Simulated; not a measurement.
# What other settings do to the phonons of SrTlGeH (built on the sites of a database entry of SrGaGeH)

Which inputs matter for the phonons of SrTlGeH (built on the sites of a database entry of SrGaGeH), and which break the run?

Program: an electronic-structure code. Level of theory: DFT PBEsol, scalar-relativistic, plane waves, norm-conserving pseudopotentials. Results are calculated unless marked as measured.

The structure was built from a prototype and need not be the compound's stable phase.

In doubt: the program warns that the response may not be converged on this k-mesh, which bears on the force constants and all frequencies.

## Step 1: Set-up

Symmetry: P3m1, No. 156, trigonal system. Conventional cell: a = 4.470 Å, b = 4.470 Å, c = 5.051 Å, α = 90.00°, β = 90.00°, γ = 120.00°. Nearest to Sr lie 3 H at 2.59 Å. Nearest to Tl lie 1 H at 2.04 Å and 3 Ge at 2.69 Å. Nearest to Ge lie 3 Tl at 2.69 Å. H has 1 Tl at 2.04 Å and 3 Sr at 2.59 Å nearest. Farther neighbours are not listed.

## Step 2: Zone-centre response

The cell comes from relaxations at this level that are not shown. The zone centre is the only wavevector solved here; it holds the modes that light can see, as far as symmetry allows. The response to a homogeneous field gives the Born charges and the dielectric tensor.

input.yaml

```yaml
crystal:
  lattice:
    - [4.4699422997, 0.0, 0.0]
    - [-2.2349711498, 3.871083585, 0.0]
    - [0.0, 0.0, 5.0510446965]
  atoms:
    - { symbol: Sr, position: [0.3333333333, 0.6666666667, 0.0003485478] }
    - { symbol: Tl, position: [0.0, 0.0, 0.5490557374] }
    - { symbol: Ge, position: [0.6666666667, 0.3333333333, 0.3970780118] }
    - { symbol: H, position: [0.0, 0.0, 0.9521177029] }
kpoints:
  mp_grid: { grid: [10, 10, 6] }
hamiltonian:
  xc: pbesol
  pseudopotentials: { kind: nc }
scf:
  occupations: { method: fixed }
output:
  eigenvalues: true
phonons:
  method: dfpt
  dielectric: true
  rigid_motions: translations
```

On the command line:

```
dft run input.yaml --threads 8 --pin off --max-ram 14336MiB --backend cpu --events-out ev --progress --plain --runs-dir out
```

Numbers of over 12 decimals in the logs are rounded to 6 here.

Output:

```text
Engine: dft, aarch64-unknown-linux-gnu
Pseudopotentials: kind: nc
Pseudopotential: Sr, nc, valence charge 10, recommended cutoff 925.187132 eV (normal), Sr.nc.paw (PseudoDojo's, or run here from an input of PseudoDojo's: the run reads no file of this project's for it)
Pseudopotential: Tl, nc, valence charge 13, recommended cutoff 843.552974 eV (normal), Tl.nc.paw (PseudoDojo's, or run here from an input of PseudoDojo's: the run reads no file of this project's for it)
Pseudopotential: Ge, nc, valence charge 14, recommended cutoff 1061.244064 eV (normal), Ge.nc.paw (PseudoDojo's, or run here from an input of PseudoDojo's: the run reads no file of this project's for it)
Pseudopotential: H, nc, valence charge 1, recommended cutoff 979.609905 eV (normal), H.nc.paw (PseudoDojo's, or run here from an input of PseudoDojo's: the run reads no file of this project's for it)
Functional definition: PBEsol
  exchange = pbesol_x
  correlation = pbesol_c
Crystal: 4 atoms, lattice volume = 87.401 Å³
Basis set: ecut = 1061.244064 eV, 6897 PW (Γ), exchange–correlation on 96×96×108 points (8 copies of the dense FFT grid, shifted against one another)
Bands: 23, of which v1, the nominal top of the filled ones, is band 19 counted from 1 (18 counted from 0)
Symmetry: 6 space group operations
k-points: 172 of 600 (irreducible under 2 space group operations, time reversal used)
Non-local potential: Sr, projectors of the file, l = 0: 2, l = 1: 2, l = 2: 2
Non-local potential: Tl, projectors of the file, l = 0: 2, l = 1: 2, l = 2: 2
Non-local potential: Ge, projectors of the file, l = 0: 2, l = 1: 2, l = 2: 2
Non-local potential: H, projectors of the file, l = 0: 2, l = 1: 1
Initial density: superposition of atomic densities (chi_scale 0.1, normalization cell, long waves kept (reshape's long-wave potential 0.00 eV rms))
Initial wavefunctions: pseudopotential atomic-orbital guess
Functional: x = pbesol(κ = 0.804, μ = 0.123457), c = pbesol(β = 0.046)
SCF iter   1: F=—  HF=-5027.389476 eV  |F-HF|=—  |Δ(HF+E_count)|=         —  Δρ=5.00e-2  dr2=3.50e0  ethr=3.10e-3  ⟨swp⟩=5.1  Hψ=19106  notcnv=0  defer=142
preconditioner: auto → Resta (q_TF=auto, 2.375 Å⁻¹)  ε∞=3.4  [insulator: Δε(μ)=0.063 eV  Ē_g=15.455 eV  n_scr=20 (ndim 8)  ℏωp=23.8 eV  f_vac=0.000  ε∞_Penn≈3.4]
SCF iter   2: F=—  HF=-5026.261131 eV  |F-HF|=—  |Δ(HF+E_count)|=    1.13e0  Δρ=1.86e-2  dr2=4.22e-1  ethr=3.10e-3  ⟨swp⟩=3.0  Hψ=9479  notcnv=0  defer=195
SCF iter   3: F=—  HF=-5026.125604 eV  |F-HF|=—  |Δ(HF+E_count)|=   1.36e-1  Δρ=5.20e-3  dr2=1.71e-2  ethr=1.11e-3  ⟨swp⟩=4.0  Hψ=7939  notcnv=0  defer=335
SCF iter   4: F=—  HF=-5026.126215 eV  |F-HF|=—  |Δ(HF+E_count)|=   6.11e-4  Δρ=9.34e-4  dr2=9.65e-4  ethr=4.51e-5  ⟨swp⟩=2.8  Hψ=6277  notcnv=0  defer=338
SCF iter   5: F=—  HF=-5026.126210 eV  |F-HF|=—  |Δ(HF+E_count)|=   4.44e-6  Δρ=2.21e-4  dr2=6.74e-5  ethr=2.54e-6  ⟨swp⟩=2.0  Hψ=6516  notcnv=0  defer=340
SCF iter   6: F=—  HF=-5026.126222 eV  |F-HF|=—  |Δ(HF+E_count)|=   1.19e-5  Δρ=4.80e-5  dr2=2.05e-6  ethr=1.77e-7  ⟨swp⟩=2.0  Hψ=4816  notcnv=0  defer=327
SCF iter   7: F=—  HF=-5026.126411 eV  |F-HF|=—  |Δ(HF+E_count)|=   1.89e-4  Δρ=1.31e-5  dr2=1.97e-7  ethr=5.38e-9  ⟨swp⟩=2.2  Hψ=5727  notcnv=0  defer=285
SCF iter   8: F=—  HF=-5026.126411 eV  |F-HF|=—  |Δ(HF+E_count)|=   2.90e-8  Δρ=3.61e-6  dr2=1.55e-8  ethr=5.19e-10  ⟨swp⟩=2.0  Hψ=6039  notcnv=0  defer=285
SCF iter   9: F=—  HF=-5026.126411 eV  |F-HF|=—  |Δ(HF+E_count)|=   2.51e-9  Δρ=9.51e-7  dr2=7.89e-10  ethr=4.09e-11  ⟨swp⟩=2.1  Hψ=6016  notcnv=0  defer=285
SCF iter  10: F=-5026.126411 eV  HF=-5026.126411 eV  |F-HF|=3.55e-11  |Δ(HF+E_count)|=  7.28e-12  Δρ=3.17e-7  dr2=5.85e-11  ethr=1.00e-12  ⟨swp⟩=12.7  Hψ=34715  notcnv=0
SCF 1 converged in 10 iterations: F = -5026.126411 eV  dr2 = 5.85e-11
NSCF: frozen V_eff on 31 k-points
DFPT response loops at Γ: preconditioner auto → Resta (q_TF=auto, 2.375 Å⁻¹)  ε∞=14.7 (no band partly filled); β = 1.00, the filter's whole step (`scf.mixing.beta` (0.50) is not read by the response loops at its default; to damp them type it under 1.00, their step now; it binds the ground state too); Broyden in place of MSR1
── the response to a field inside a basis, on 16×16×8 k-points: an SCF that follows is theirs, and a resumed run solves both again ──
Bands: 20, of which v1, the nominal top of the filled ones, is band 19 counted from 1 (18 counted from 0)
k-points: 544
Initial density: handed on by an earlier stage of this run
Initial wavefunctions: pseudopotential atomic-orbital guess (no wavefunctions were taken with the density)
Eigensolver: Dense (544 Hₖ)
SCF iter   1: F=—  HF=-5026.114385 eV  |F-HF|=—  |Δ(HF+E_count)|=         —  Δρ=1.34e-4  dr2=4.49e-6  ethr=1.00e-1
preconditioner: auto → Resta (q_TF=auto, 2.375 Å⁻¹)  ε∞=4.1  [insulator: Δε(μ)=0.360 eV  Ē_g=11.552 eV  n_scr=20 (ndim 8)  ℏωp=20.3 eV  f_vac=0.000  ε∞_Penn≈4.1]
SCF iter   2: F=—  HF=-5026.114387 eV  |F-HF|=—  |Δ(HF+E_count)|=   1.56e-6  Δρ=6.97e-5  dr2=1.28e-6  ethr=1.18e-8
SCF iter   3: F=-5026.114388 eV  HF=-5026.114388 eV  |F-HF|=1.21e-9  |Δ(HF+E_count)|=   7.22e-7  Δρ=5.48e-6  dr2=3.25e-8  ethr=3.36e-9
SCF 1 converged in 3 iterations: F = -5026.114388 eV  dr2 = 3.25e-8
DFPT response loops at Γ: preconditioner auto → Resta (q_TF=auto, 2.375 Å⁻¹)  ε∞=12.9 (no band partly filled); β = 1.00, the filter's whole step (`scf.mixing.beta` (0.50) is not read by the response loops at its default; to damp them type it under 1.00, their step now; it binds the ground state too); Broyden in place of MSR1
WARN: field response: ε∞ stands inside a basis, on 16×16×8 points; the force constants stand on the 10×10×6 k-mesh, whose period is 5.90 times the interband length at k = (0.0000, 0.0000, -0.5000), direct gap 0.371 eV, under 14: take them and everything formed from them as unconverged, and compare with a denser kpoints.mp_grid
SCF converged after 10 iterations
Free energy (F): -5026.126411 eV
Harris-Foulkes:  -5026.126411 eV  (|F-HF|=3.55e-11)
Internal energy: -5026.126411 eV  (E = F + TS)
E sigma→0 (E₀):  -5026.126411 eV
Fermi energy:    9.510905 eV
--- Per-component energies (eV) ---
  E_band       = -223.122505
  E_kinetic    = 2936.617238
  E_local      = -3469.748905  (includes V_loc(G=0)·N_el)
  E_nonlocal   = -1429.695575
  E_hartree    = 1298.439281
  E_xc         = -1341.413978
  E_vxc        = -857.173923  (∫ρ·V_xc dr)
  E_ewald      = -3020.324473
  E_smearing   = -0.000000  (= −TS)
  E_closure    = -0.000000  (closes the sum)
  Σ components = -5026.126411   (vs F -5026.126411, Δ=0.00e0)
--- Band table (eV; the first three rows and the last of 172) ---
  k-point 0: bands = [... 15 lower, 5.0641, 7.0744, 8.8598, 8.8598, 9.8566, 12.5272, 12.5272, 12.7034]
  k-point 1: bands = [... 15 lower, 4.4738, 7.4465, 8.9833, 8.9833, 10.0466, 12.0649, 12.0649, 12.6069]
  k-point 2: bands = [... 15 lower, 3.5708, 7.9626, 9.2942, 9.2942, 10.0870, 11.4668, 11.4668, 12.3492]
  k-point 171: bands = [... 15 lower, 2.6518, 6.3446, 6.5939, 8.4633, 10.5753, 11.9634, 12.1842, 13.1113]
--- Phonons (Γ-DFPT): 8 representative perturbations + reference, on 172 of 600 k-points (Σ response iterations 32) ---
  k mesh reduced under 2 symmetry operations, with k and −k counted as one. Each operation leaves every solved perturbation unchanged. A smaller set is not considered because the run solves the response to a homogeneous field
  ASR residual: 3.330e-4 → 0.000e0 eV/Å²; symmetrization residual: 1.014e-5 eV/Å²
  ASR residual per site (eV/Å²): 3.33e-4 2.34e-4 5.58e-5 1.99e-5
  Γ frequencies (cm⁻¹): 0.00 0.00 0.00 89.97 89.97 97.87 116.27 184.06 184.06 596.17 596.17 879.64
  ε∞ (high-frequency dielectric tensor):
       26.251225     0.000000     0.000000
        0.000000    26.251225    -0.000000
        0.000000    -0.000000    14.591343
  ε⁰ (static dielectric tensor: ions relaxed, cell fixed):
       35.189502     0.000000     0.000000
        0.000000    35.189502     0.000000
        0.000000     0.000000    28.460627
  ε⁰ − ε∞ (ionic part):
        8.938277     0.000000    -0.000000
        0.000000     8.938277     0.000000
       -0.000000     0.000000    13.869283
  softest optical mode at Γ: 89.97 cm⁻¹; the repairs (sum rule, projections) moved no ω² at Γ by more than (6.18 cm⁻¹)²
  Born effective charges Z* (e; rows j = field, columns β = displacement):
    site 0:
         2.57899    0.00000    0.00000
         0.00000    2.57899   -0.00000
         0.00000   -0.00000    2.76610
    site 1:
         1.78441    0.00000    0.00000
        -0.00000    1.78441    0.00000
         0.00000    0.00000    1.34568
    site 2:
        -2.81106   -0.00000   -0.00000
        -0.00000   -2.81106    0.00000
        -0.00000    0.00000   -1.91460
    site 3:
        -1.55234    0.00000   -0.00000
        -0.00000   -1.55234    0.00000
        -0.00000    0.00000   -2.19717
  Z* charge neutrality: 9.205e-4 e pre-enforcement
  solved inside a basis spanned on kpoints, on 16×16×8 k-points transformed towards the longest dipole: ε∞ is read to err by 1.3e-1, Z* by 3.0e-2 e (field_mesh: kpoints solves on kpoints); Z* is corrected for what the basis lacks
  optical modes at Γ without the LO–TO term, one row a degenerate level:
      ω (cm⁻¹)  modes    IR ((D/Å)²/amu)
         89.97      2             1.3894
         97.87      1             2.7165
        116.27      1             1.9408
        184.06      2             8.5550
        596.17      2           109.6040
        879.64      1           109.2180
  optical modes at Γ + LO–TO along q̂ = [1.0000, 0.0000, 0.0000]:
      ω (cm⁻¹)  modes    IR ((D/Å)²/amu)
         89.97      1             0.6947
         92.68      1             0.4074
         97.87      1             2.7165
        116.27      1             1.9408
        184.06      1             4.2775
        193.32      1             3.2896
        596.17      1            54.8020
        637.96      1            56.0772
        879.64      1           109.2180
  optical modes at Γ + LO–TO along q̂ = [0.0000, 1.0000, 0.0000]:
      ω (cm⁻¹)  modes    IR ((D/Å)²/amu)
         89.97      1             0.6947
         92.68      1             0.4074
         97.87      1             2.7165
        116.27      1             1.9408
        184.06      1             4.2775
        193.32      1             3.2896
        596.17      1            54.8020
        637.96      1            56.0772
        879.64      1           109.2180
  optical modes at Γ + LO–TO along q̂ = [0.0000, 0.0000, 1.0000]:
      ω (cm⁻¹)  modes    IR ((D/Å)²/amu)
         89.97      2             1.3894
        106.16      1             0.2682
        134.53      1             2.7484
        184.06      2             8.5550
        596.17      2           109.6040
        978.75      1           110.8587
```

Wall time 3.6 min (8 threads of Arm Neoverse V2, shared host); peak memory 5.3 GiB; 28 min of CPU time.

This step gave:

* gap on the k-mesh: 0.2778 eV
* volume per atom: 21.85 Å³
* sum-rule residual before enforcement: 3.33e-4 eV/Å²
* miss of the charge sum rule: 9.21e-4 e
* estimated error of the dielectric tensor: 0.1311
* estimated error of the Born charges: 0.02958 e
* point group: 3m
* highest optical mode at the zone centre (no LO-TO term): 879.6 cm⁻¹
* lowest optical zone-centre mode: 89.97 cm⁻¹
* mean high-frequency dielectric constant: 22.36
* largest Born charge (third of the trace): 2.641 e
* mean static dielectric constant: 32.95
* top of the zone-centre spectrum with the field: 978.8 cm⁻¹

Without the LO-TO term. Patterns of degenerate modes are one choice out of their space. The modes at Γ (shares of kinetic energy by element, %):

```csv
mode,frequency (cm⁻¹),symmetry,Sr %,Tl %,Ge %,H %
1,0.0,acoustic,24,56,20,0
2,0.0,acoustic,24,56,20,0
3,0.0,acoustic,24,56,20,0
4,90.0,E,75,21,3,0
5,90.0,E,75,21,3,0
6,97.9,A1,76,20,4,0
7,116.3,A1,0,24,76,0
8,184.1,E,1,23,77,0
9,184.1,E,1,23,77,0
10,596.2,E,0,0,0,99
11,596.2,E,0,0,0,99
12,879.6,A1,0,0,0,100
```

Displacements in mode 4 (90.0 cm⁻¹), the largest set to 1:
```
Sr1  0.01  1.00  0.00
Tl2  0.00 -0.35  0.00
Ge3  0.00 -0.23  0.00
H4   0.01  0.47  0.00
```

Displacements in mode 10 (596.2 cm⁻¹), the largest set to 1:
```
Sr1  0.00 -0.01  0.00
Tl2  0.00  0.00  0.00
Ge3  0.00 -0.01  0.00
H4  -0.03  1.00  0.00
```

Before it was imposed, the acoustic sum rule was missed by 3.3e-4 eV/Å² and the charge sum rule by 9.2e-4 e. Small misses are needed for a sound result but don't prove that mesh and cutoff are converged. The lowest optical mode is real, 90.0 cm⁻¹.

The log warns of the k mesh: “the force constants stand on the 10×10×6 k-mesh, whose period is 5.90 times the interband length at k = (0.0000, 0.0000, -0.5000), direct gap 0.371 eV, under 14: take them and everything formed from them as unconverged”.

## Step 3: Test: Raman by displacements

The change under test: Raman by displacements. Against the base run the input also has a cap on SCF iterations.

Changes to input.yaml since step 2:

```diff
@@ -17,2 +17,3 @@
   occupations: { method: fixed }
+  max_iter: 50
 output:
@@ -20,4 +21,6 @@
 phonons:
-  method: dfpt
+  method: fd
   dielectric: true
   rigid_motions: translations
+  supercell: [1, 1, 1]
+  raman: true
```

Output:

```text
Error: invalid value for `phonons.raman`: set with method: fd — Raman tensors are formed of the response to a field inside a basis, which finite displacements do not solve; remove raman or use method: dfpt
```

Run time: 0.02 s. Hardware: 8 threads; peak memory 0.031 GiB.

The program refused the input before any cycle.

The program's message: “Error: invalid value for `phonons.raman`: set with method: fd — Raman tensors are formed of the response to a field inside a basis, which finite displacements do not solve; remove raman or use method: …”

The fault put into the input: Raman tensors asked of finite displacements.

## Step 4: What came out

| Item | Value |
| --- | --- |
| highest optical mode at the zone centre (no LO-TO term), base | 880 cm⁻¹ |
| lowest optical zone-centre mode, base | 90.0 cm⁻¹ |

In words: With Raman by displacements the run was refused at the start: Raman tensors asked of finite displacements. With the field response the log warns that the k mesh is coarse for the force constants too, so the frequencies may not be converged. Spin-orbit coupling is left out, which can matter for the heavy elements here. The starting cell was built on a prototype and not taken from a measurement, so the phase need not exist. These are harmonic frequencies at zero temperature: anharmonic shifts, linewidths and thermal expansion are left out.

[Logs are printed without paths, hosts, clocks, repeated set-up lines and the standing remarks that a program may print on its own settings, such as how far it seeks lower states.]

[Hosts, paths, dates, database ids (printed as entryN), source tags and the programs' standing remarks are cut or masked in the printed files.]
